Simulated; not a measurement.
# Ag(100) / 5 layers MgO / Fe(100): current against voltage

How does Ag(100) / 5 layers MgO / Fe(100) conduct as the bias rises, and where does the voltage fall?

Main program and level: unnamed code; plane-wave DFT, PBE+D3(BJ), PAW files, collinear spin; relaxation of a short slab with its lowest layers held; PAW set soft_1, in the first sound run; inputs show where later runs differ.

## 1. The structure

The cell holds 18 atoms: 4 Ag, 5 O, 5 Mg and 4 Fe. Its edges and angles: a = 2.889 Å, b = 2.889 Å, c = 39.066 Å, α = 90.0°, β = 90.0°, γ = 90.0°. It derives from MgO and Ag and Fe. Vacuum lies along c.

## 2. Relaxing the junction's middle

The distances at the junction aren't known in advance. A short slab of four layers a side finds them cheaply; its lowest layers are held. D3(BJ) dispersion is added in case the barrier binds weakly; it also acts between the metal's atoms, where it tends to overbind.

input.yaml reads:

```yaml
crystal:
  lattice:
    - [2.8893797293, 0.0, 0.0]
    - [0.0, 2.8893797293, 0.0]
    - [0.0, 0.0, 39.0658007515]
  atoms:
    - { symbol: Ag, position: [0.5, 0.5, 0.153587022] }
    - { symbol: Ag, position: [0.0, 0.0, 0.2058859628] }
    - { symbol: Ag, position: [0.5, 0.5, 0.2581849036] }
    - { symbol: Ag, position: [0.0, 0.0, 0.3104838444] }
    - { symbol: O, position: [0.0, 0.0, 0.3847175717] }
    - { symbol: Mg, position: [0.5, 0.5, 0.3847175717] }
    - { symbol: O, position: [0.5, 0.5, 0.4402862899] }
    - { symbol: Mg, position: [0.0, 0.0, 0.4402862899] }
    - { symbol: O, position: [0.0, 0.0, 0.4958550081] }
    - { symbol: Mg, position: [0.5, 0.5, 0.4958550081] }
    - { symbol: O, position: [0.5, 0.5, 0.5514237263] }
    - { symbol: Mg, position: [0.0, 0.0, 0.5514237263] }
    - { symbol: O, position: [0.0, 0.0, 0.6069924445] }
    - { symbol: Mg, position: [0.5, 0.5, 0.6069924445] }
    - { symbol: Fe, position: [0.0, 0.0, 0.6612913676], spin: 3.0 }
    - { symbol: Fe, position: [0.5, 0.5, 0.6974007341], spin: 3.0 }
    - { symbol: Fe, position: [0.0, 0.0, 0.7335101005], spin: 3.0 }
    - { symbol: Fe, position: [0.5, 0.5, 0.769619467], spin: 3.0 }
magnetization:
  spin_polarized: true
kpoints:
  mp_grid: { grid: [9, 9, 1] }
hamiltonian:
  xc: pbe
  dispersion: d3bj
  pseudopotentials: { kind: paw, paw: { folder: soft_1 } }
scf:
  occupations: { method: fermi_dirac, width: 0.1 }
relax:
  f_tol: 0.03
  max_steps: 80
  constraints: [{ sites: [0, 1] }]
output:
  write_potential: true
  write_density: true
  volumetric_format: npy
```

Run with:

```
> dft run input.yaml --threads 4 --pin off --max-ram 15360MiB --backend cpu --events-out ev --progress --plain --runs-dir out
```

Numbers of over 12 decimals in the logs are rounded to 6 here.

Output:

```text
Engine: dft, aarch64-unknown-linux-gnu
Pseudopotentials: kind: paw
Pseudopotential: Ag, paw, valence charge 19, recommended cutoff 420 eV (normal), soft_1/Ag.paw
Pseudopotential: O, paw, valence charge 6, recommended cutoff 420 eV (normal), soft_1/O.paw
Pseudopotential: Mg, paw, valence charge 10, recommended cutoff 420 eV (normal), soft_1/Mg.paw
Pseudopotential: Fe, paw, valence charge 16, recommended cutoff 420 eV (normal), soft_1/Fe.paw
Functional definition: PBE
  parameter kappa = 0.804
  parameter beta = 0.066725
  exchange = pbe_x(kappa = kappa, mu = beta*pi^2/3)
  correlation = pbe_c(beta = beta)
Crystal: 18 atoms, lattice volume = 326.141 Å³
Basis set: ecut = 420 eV, 6327 PW (Γ), exchange–correlation on 40×40×540 points (8 copies of the dense FFT grid, shifted against one another)
Bands: 140, of which v1, the nominal top of the filled ones, is band 110 counted from 1 (109 counted from 0)
Symmetry: 8 space group operations
Space group: P4mm (ITA 99), of the structure as read, at distance tolerance 6.9e-5 Å
Magnetic group: BNS 99.163 (UNI 823), of the structure as read, at distance tolerance 6.9e-5 Å
k-points: 15 of 81
Non-local potential: Ag, projectors of the file, l = 0: 3, l = 1: 2, l = 2: 2, l = 3: 1
Non-local potential: O, projectors of the file, l = 0: 2, l = 1: 2, l = 2: 1
Non-local potential: Mg, projectors of the file, l = 0: 3, l = 1: 2, l = 2: 1
Non-local potential: Fe, projectors of the file, l = 0: 3, l = 1: 2, l = 2: 3, l = 3: 1
PAW form: soft (Blöchl's): semilocal exchange-correlation on the pseudo side does not see the compensation charge
PAW one-centre angular grid: Ag, 590 points (default); XC on 64 Gauss nodes
PAW one-centre angular grid: O, 110 points (default); XC on 64 Gauss nodes
PAW one-centre angular grid: Mg, 110 points (default); XC on 64 Gauss nodes
PAW one-centre angular grid: Fe, 590 points (default); XC on 64 Gauss nodes
Initial density: superposition of atomic densities (neutral atoms: chi_scale 0, normalization atom)
Starting moments: Σ|m| = 12 μB on 4 of 18 sites
Initial wavefunctions: pseudopotential atomic-orbital guess
Functional: x = pbe(κ = 0.804, μ = 0.219515), c = pbe(β = 0.066725)
SCF iter   1: F=—  HF=-60765.874496 eV  |F-HF|=—  |Δ(HF+E_count)|=         —  Δρ=5.39e-2 (↑5.18e-2 ↓5.39e-2)  dr2=2.97e2  dr2_m=3.11e-1  M=10.906 μB ∫|m|=11.072 μB  β_m=0.30  ethr=3.10e-3  ⟨swp⟩=8.6  Hψ=18530  notcnv=0  defer=157
Mixer restart at iter 1: flushing history
preconditioner: auto → LDOS  [metal: Δε(μ)=0.001 eV  Ē_g=10.699 eV  σ=0.100 eV  W_gap=0.00  n_scr=98 (ndim 8)  ℏωp=22.1 eV  f_vac=0.311  D(μ)=6.97/eV (n_scr^D=24)]
spin=Collinear: LDOS preconditioning applied to the charge; magnetization (m = ρ↑ − ρ↓) channel mixes plain (no charge-response kernel on spin).
SCF iter   2: F=—  HF=-60756.250277 eV  |F-HF|=—  |Δ(HF+E_count)|=    9.62e0  Δρ=2.04e-2 (↑2.01e-2 ↓2.04e-2)  dr2=6.89e1  dr2_m=1.91e-1  M=11.054 μB ∫|m|=11.298 μB  β_m=0.37  ethr=3.10e-3  ⟨swp⟩=2.9  Hψ=7183  notcnv=0  defer=453
SCF iter   3: F=—  HF=-60756.609945 eV  |F-HF|=—  |Δ(HF+E_count)|=   3.60e-1  Δρ=8.91e-3 (↑7.49e-3 ↓8.91e-3)  dr2=4.25e0  dr2_m=5.32e-2  M=10.980 μB ∫|m|=11.343 μB  β_m=0.41  ethr=3.10e-3  ⟨swp⟩=2.6  Hψ=6873  notcnv=0  defer=439
SCF iter   4: F=—  HF=-60757.112652 eV  |F-HF|=—  |Δ(HF+E_count)|=   5.03e-1  Δρ=3.44e-3 (↑3.41e-3 ↓3.44e-3)  dr2=2.36e-1  dr2_m=1.41e-2  M=10.919 μB ∫|m|=11.361 μB  β_m=0.49  ethr=1.93e-3  ⟨swp⟩=2.2  Hψ=5141  notcnv=0  defer=477
SCF iter   5: F=—  HF=-60757.268172 eV  |F-HF|=—  |Δ(HF+E_count)|=         —  Δρ=3.07e-3 (↑3.07e-3 ↓2.83e-3)  dr2=9.77e-2  dr2_m=1.79e-2  M=10.793 μB ∫|m|=11.279 μB  β_m=0.49  ethr=1.07e-4  ⟨swp⟩=2.1  Hψ=6165  notcnv=0  defer=479
SCF iter   6: F=—  HF=-60757.291457 eV  |F-HF|=—  |Δ(HF+E_count)|=   2.33e-2  Δρ=1.34e-3 (↑1.20e-3 ↓1.34e-3)  dr2=2.64e-2  dr2_m=4.10e-3  M=10.758 μB ∫|m|=11.269 μB  β_m=0.64  ethr=4.44e-5  ⟨swp⟩=1.7  Hψ=5238  notcnv=0  defer=473
SCF iter   7: F=—  HF=-60757.298708 eV  |F-HF|=—  |Δ(HF+E_count)|=   7.25e-3  Δρ=8.46e-4 (↑8.46e-4 ↓4.72e-4)  dr2=3.69e-3  dr2_m=8.05e-4  M=10.717 μB ∫|m|=11.245 μB  β_m=0.60  ethr=1.20e-5  ⟨swp⟩=2.0  Hψ=5601  notcnv=0  defer=473
SCF iter   8: F=—  HF=-60757.297512 eV  |F-HF|=—  |Δ(HF+E_count)|=   1.20e-3  Δρ=3.35e-4 (↑2.35e-4 ↓3.35e-4)  dr2=1.29e-3  dr2_m=4.91e-5  M=10.721 μB ∫|m|=11.251 μB  β_m=0.57  ethr=1.68e-6  ⟨swp⟩=2.3  Hψ=6376  notcnv=0  defer=475
SCF iter   9: F=—  HF=-60757.297403 eV  |F-HF|=—  |Δ(HF+E_count)|=   1.10e-4  Δρ=7.74e-5 (↑7.22e-5 ↓7.74e-5)  dr2=4.76e-5  dr2_m=9.73e-6  M=10.721 μB ∫|m|=11.250 μB  β_m=0.67  ethr=5.88e-7  ⟨swp⟩=2.0  Hψ=5681  notcnv=0  defer=474
SCF iter  10: F=—  HF=-60757.297419 eV  |F-HF|=—  |Δ(HF+E_count)|=   1.65e-5  Δρ=4.87e-5 (↑4.32e-5 ↓4.87e-5)  dr2=2.32e-5  dr2_m=8.99e-7  M=10.722 μB ∫|m|=11.251 μB  β_m=0.58  ethr=2.16e-8  ⟨swp⟩=3.0  Hψ=7861  notcnv=0  defer=474
SCF iter  11: F=-60757.297413 eV  HF=-60757.297417 eV  |F-HF|=3.47e-6  |Δ(HF+E_count)|=   2.52e-6  Δρ=2.68e-5 (↑1.60e-5 ↓2.68e-5)  dr2=4.71e-6  dr2_m=4.18e-7  M=10.722 μB ∫|m|=11.250 μB  ethr=1.02e-8  ⟨swp⟩=10.0  Hψ=33866  notcnv=0
WARN: dispersion: an atom stands within reach of a switch of its C6 between two reference coordination numbers of its element: through that C6 alone, e_disp changes by 0.025 eV or more while the distances to its neighbours run over a stretch of 0.05 Å that contains this geometry (sites counted from 0 in the run's list of atoms or, in a supercell that it derives, in that cell's: here a list of 18) — site 17 (Fe): coordination number 5.358 (about 4.87 to 5.84 with every neighbour 0.05 Å farther or nearer), switch near 5.393 between the references 1.648 (weight 0.89) and 9.138 (weight 0.11), e_disp changing by some 0.15 eV. [rest of the remark cut]
SCF 1 converged in 11 iterations: F = -60757.297413 eV  dr2 = 4.71e-6
  greatest PAW one-centre occupation: 1.001 electrons in one spin orbital (limit 2), on the Fe atom at site 14 (counted from 0), in its partial waves of l = 1
relax step   1: F+E_penalty+E_count = -60757.29741329 eV  Δ(F+E_penalty+E_count) = +0.000e0 eV  max|allowed force component| = 2.659e0 eV/Å  Δτ_max = 0.0000 Å  (11 SCF iters, dr2 threshold 2.25e-5 eV, accepted)
Initial density: handed on by an earlier stage of this run
Starting moments: Σ|m| = 12 μB on 4 of 18 sites; this step starts from the density that it was given
Initial wavefunctions: those handed on with the density
iter 1 solved again at ethr=6.87e-4 eV; its pass at ethr=3.10e-3 eV (dr2=1.51e0 eV) is discarded
[...]
SCF iter   3: F=—  HF=-60757.456593 eV  |F-HF|=—  |Δ(HF+E_count)|=   4.86e-5  Δρ=1.10e-4 (↑9.14e-5 ↓1.10e-4)  dr2=5.59e-5  dr2_m=1.86e-5  M=10.613 μB ∫|m|=11.133 μB  β_m=0.55  ethr=7.49e-8  ⟨swp⟩=3.0  Hψ=7724  notcnv=0  defer=464
SCF iter   4: F=—  HF=-60757.456611 eV  |F-HF|=—  |Δ(HF+E_count)|=   1.78e-5  Δρ=4.48e-5 (↑3.71e-5 ↓4.48e-5)  dr2=1.22e-5  dr2_m=2.44e-6  M=10.614 μB ∫|m|=11.134 μB  β_m=0.57  ethr=2.54e-8  ⟨swp⟩=2.2  Hψ=6700  notcnv=0  defer=464
SCF iter   5: F=—  HF=-60757.456616 eV  |F-HF|=—  |Δ(HF+E_count)|=   4.79e-6  Δρ=2.15e-5 (↑2.15e-5 ↓1.81e-5)  dr2=6.72e-6  dr2_m=4.96e-7  M=10.613 μB ∫|m|=11.133 μB  β_m=0.50  ethr=5.54e-9  ⟨swp⟩=2.7  Hψ=7461  notcnv=0  defer=464
SCF iter   6: F=—  HF=-60757.456616 eV  |F-HF|=—  |Δ(HF+E_count)|=   2.92e-7  Δρ=1.06e-5 (↑1.06e-5 ↓7.27e-6)  dr2=5.97e-7  dr2_m=2.15e-7  M=10.614 μB ∫|m|=11.134 μB  β_m=0.66  ethr=3.05e-9  ⟨swp⟩=2.0  Hψ=5820  notcnv=0  defer=464
SCF iter   7: F=—  HF=-60757.456616 eV  |F-HF|=—  |Δ(HF+E_count)|=   2.51e-7  Δρ=4.83e-6 (↑4.83e-6 ↓4.79e-6)  dr2=2.74e-7  dr2_m=2.66e-8  M=10.614 μB ∫|m|=11.134 μB  β_m=0.62  ethr=2.71e-10  ⟨swp⟩=2.4  Hψ=6017  notcnv=0  defer=464
SCF iter   8: F=—  HF=-60757.456616 eV  |F-HF|=—  |Δ(HF+E_count)|=   1.96e-8  Δρ=1.79e-6 (↑1.79e-6 ↓1.14e-6)  dr2=2.04e-8  dr2_m=2.15e-9  M=10.614 μB ∫|m|=11.134 μB  β_m=0.57  ethr=1.24e-10  ⟨swp⟩=2.2  Hψ=5938  notcnv=0  defer=464
SCF iter   9: F=-60757.456616 eV  HF=-60757.456616 eV  |F-HF|=1.30e-8  |Δ(HF+E_count)|=   4.76e-9  Δρ=1.33e-6 (↑6.73e-7 ↓1.33e-6)  dr2=1.36e-8  dr2_m=1.28e-9  M=10.614 μB ∫|m|=11.134 μB  ethr=9.27e-12  ⟨swp⟩=6.7  Hψ=26964  notcnv=0
WARN: dispersion: an atom stands within reach of a switch of its C6 between two reference coordination numbers of its element: through that C6 alone, e_disp changes by 0.025 eV or more while the distances to its neighbours run over a stretch of 0.05 Å that contains this geometry (sites counted from 0 in the run's list of atoms or, in a supercell that it derives, in that cell's: here a list of 18) — site 17 (Fe): coordination number 5.326 (about 4.85 to 5.80 with every neighbour 0.05 Å farther or nearer), switch near 5.393 between the references 1.648 (weight 0.98) and 9.138 (weight 0.02), e_disp changing by some 0.15 eV. [rest of the remark cut]
SCF 13 converged in 9 iterations: F = -60757.456616 eV  dr2 = 1.36e-8
relax step  13: F+E_penalty+E_count = -60757.45661630 eV  Δ(F+E_penalty+E_count) = -2.552e-4 eV  max|allowed force component| = 2.159e-2 eV/Å  Δτ_max = 0.0096 Å  (9 SCF iters, accepted)
NSCF: frozen V_eff on 15 k-points
the band table was solved once a step of the walk had ended and its energy, with any forces and stress, was formed, with the checks that follow a solve (20995 applications of the Hamiltonian). They found nothing against the state; the energy, forces and stress were not computed again (output.eigenvalues in the input reference)
WARN: The output density's exchange-correlation potential varies sharply where the density is thin. Do not read a vacuum level from v_tot or v_xc, or from such a field of the output density. On a cell that repeats whose density bears no net charge and no dipole along the vacuum's axis use v_es (v_loc + v_h of the components); under efield.dipole_correction with no amplitude use v_es + v_field, which holds any externa [...]
SCF converged after 9 iterations
Magnetization: 10.6137 μB (115.3069 up, 104.6931 down)
Absolute magnetization: 11.1338 μB (∫|ρ↑−ρ↓|, with the PAW one-centre terms)
Spin contamination: 0.2762 ħ² per cell (⟨S²⟩ above its minimum at these occupations)
Per-site moments (μB) at R_I (Å): [(7.438218834128205e-7, 1.191869), (6.302564885224903e-7, 1.191869), (1.9915056699820356e-6, 1.187162), (2.958445709596343e-7, 1.087551), (-3.946381238974097e-6, 0.843640), (6.957219188028633e-7, 0.843640), (-1.8487578636706374e-5, 0.843006), (8.244675932941584e-7, 0.843006), (-6.669422370870473e-5, 0.843048), (7.159474646689877e-6, 0.843048), (0.000848345, 0.843164), (0.000560412, 0.843164), (0.031951, 0.842807), (-0.00427982, 0.842807), (2.539736, 0.854604), (2.464885, 0.995720), (2.466032, 1.021512), (2.959327, 1.021512)]
Free energy (F): -60757.456616 eV
Harris-Foulkes:  -60757.456616 eV  (|F-HF|=1.30e-8)
Internal energy: -60757.241040 eV  (E = F + TS)
E sigma→0 (E₀):  -60757.348828 eV
Entropy (-TS):   -0.215576 eV (-11.976 meV/atom)
Fermi energy:    7.933489 eV
--- Per-component energies (eV) ---
  E_band       = -4885.362375
  E_kinetic    = 4407.408198
  E_local      = -371067.599894  (includes V_loc(G=0)·N_el)
  E_nonlocal   = 2530.571791
  E_hartree    = 182498.432194
  E_xc         = -1577.243861
  E_vxc        = -2011.956135  (∫ρ·V_xc dr)
  E_paw        = -23672.898328  (= ΣΔE_a)
  E_vpaw       = -3740.649253  (= ΣTr[D̂ρ^β])
  E_aug_tail   = 0.001116  (compensation charges beyond the density's cutoff)
  E_ewald      = 146130.211413
  E_disp       = -6.123670  (pairwise vdW)
  E_smearing   = -0.215576  (= −TS)
  E_closure    = -0.000000  (closes the sum)
  Σ components = -60757.456616   (vs F -60757.456616, Δ=0.00e0)
--- Forces (eV/Å), atoms counted from 1 ---
  atom   1  Ag    -0.00000000     0.00000000     0.00304402
  atom   2  Ag     0.00000000     0.00000000    -0.00488886
  atom   3  Ag     0.00000000     0.00000000    -0.00064534
  atom   4  Ag    -0.00000000     0.00000000    -0.00009958
  atom   5  O     -0.00000000     0.00000000    -0.00044993
  atom   6  Mg     0.00000000     0.00000000     0.00660206
  atom   7  O     -0.00000000     0.00000000    -0.01870612
  atom   8  Mg    -0.00000000     0.00000000     0.00714933
  atom   9  O      0.00000000     0.00000000    -0.00540637
  atom  10  Mg     0.00000000     0.00000000     0.01150845
  atom  11  O     -0.00000000     0.00000000    -0.00035027
  atom  12  Mg     0.00000000     0.00000000     0.00404373
  atom  13  O      0.00000000     0.00000000    -0.00779150
  atom  14  Mg    -0.00000000     0.00000000     0.00873592
  atom  15  Fe    -0.00000000     0.00000000     0.02158678
  atom  16  Fe    -0.00000000     0.00000000     0.00145626
  atom  17  Fe     0.00000000     0.00000000    -0.00732694
  atom  18  Fe     0.00000000     0.00000000    -0.01849402
  max |Σ_I F_I| component: 3.24e-5 eV/Å
--- Band table (eV; the first three rows and the last of 30) ---
  k-point 0 ↑: bands = [... 106 lower, 5.6651, 5.9762, 5.9772, 6.1490, 6.1490, 6.4449, 6.9610, 6.9766, ... 26 higher]
  k-point 1 ↑: bands = [... 106 lower, 5.7529, 6.0415, 6.0617, 6.2663, 6.4565, 6.4997, 6.7805, 6.9074, ... 26 higher]
  k-point 2 ↑: bands = [... 106 lower, 5.6376, 6.2960, 6.3977, 6.5424, 6.6387, 6.6877, 6.7270, 6.7461, ... 26 higher]
  k-point 14 ↓: bands = [... 106 lower, 9.3457, 9.4274, 9.7170, 9.7355, 9.8125, 9.8778, 9.9231, 9.9488, ... 26 higher]
--- Relaxed structure (13 steps of the walk, 11 accepted, 0 SCFs on fresh bases) ---
  F+E_penalty+E_count = -60757.45661630 eV   max|allowed force component| = 2.159e-2 eV/Å
  atoms:
    - { symbol: Ag, position: [0.5, 0.5, 0.153587022] }
    - { symbol: Ag, position: [0.0, 0.0, 0.2058859628] }
    - { symbol: Ag, position: [0.5, 0.5, 0.258540] }
    - { symbol: Ag, position: [0, 0.0, 0.310425] }
    - { symbol: O, position: [0, 0.0, 0.377914] }
    - { symbol: Mg, position: [0.5, 0.5, 0.375548] }
    - { symbol: O, position: [0.5, 0.5, 0.432853] }
    - { symbol: Mg, position: [0, 0.0, 0.431640] }
    - { symbol: O, position: [0, 0.0, 0.487917] }
    - { symbol: Mg, position: [0.5, 0.5, 0.486596] }
    - { symbol: O, position: [0.5, 0.5, 0.543113] }
    - { symbol: Mg, position: [0, 0.0, 0.541533] }
    - { symbol: O, position: [0, 0.0, 0.597248] }
    - { symbol: Mg, position: [0.5, 0.5, 0.597674] }
    - { symbol: Fe, position: [0, 0.0, 0.650280] }
    - { symbol: Fe, position: [0.5, 0.5, 0.683186] }
    - { symbol: Fe, position: [0, 0.0, 0.720604] }
    - { symbol: Fe, position: [0.5, 0.5, 0.756425] }
```

Wall time 11 min (4 threads of Arm Neoverse V1, shared host); peak memory 1.8 GiB.

Step by step:

| step | energy less that of the first step (eV) | largest force component (eV/Å) |
| --- | --- | --- |
| 1 | 0.0000 | 2.6586 |
| 2 | 0.1515 | 1.2834 |
| 3 | 0.0138 | 0.9997 |
| 4 | -0.0221 | 0.7865 |
| 5 | -0.0649 | 0.7646 |
| 6 | -0.1197 | 0.6679 |
| 7 | -0.1488 | 0.5320 |
| 8 | -0.1528 | 0.4679 |
| 9 | -0.1571 | 0.2487 |
| 10 | -0.1582 | 0.3407 |
| 11 | -0.1589 | 0.0301 |
| 12 | -0.1589 | 0.0306 |
| 13 | -0.1592 | 0.0216 |

Relaxation steps 2, 3 were tried and not accepted.

Forces are held to the 8 operations that the run works with; a distortion that breaks them can't arise in this run.

The atoms that moved most (Å):

| atom | dx | dy | dz | length |
| --- | --- | --- | --- | --- |
| Fe16 | 0.000 | 0.000 | -0.555 | 0.555 |
| Fe18 | 0.000 | 0.000 | -0.515 | 0.515 |
| Fe17 | 0.000 | 0.000 | -0.504 | 0.504 |
| Fe15 | 0.000 | 0.000 | -0.430 | 0.430 |
| Mg12 | 0.000 | 0.000 | -0.386 | 0.386 |
| O13 | 0.000 | 0.000 | -0.381 | 0.381 |
| Mg14 | 0.000 | 0.000 | -0.364 | 0.364 |
| Mg10 | 0.000 | 0.000 | -0.362 | 0.362 |

Numbers from this step:

- free energy: -60757.4566 eV
- energy at zero smearing: -60757.3488 eV
- Fermi energy: 7.933 eV
- magnetization: 10.61 μB
- absolute magnetization: 11.13 μB

The largest force component on a free atom ends at 0.022 eV/Å, under the tolerance of 0.03, after 13 steps.

(Continued in part 2 of 3.)

[Logs are printed without paths, hosts, clocks, repeated set-up lines and the standing remarks that a program may print on its own settings, such as how far it seeks lower states.]

[Hosts, paths, dates, database ids (printed as entryN), source tags and the programs' standing remarks are cut or masked in the printed files.]
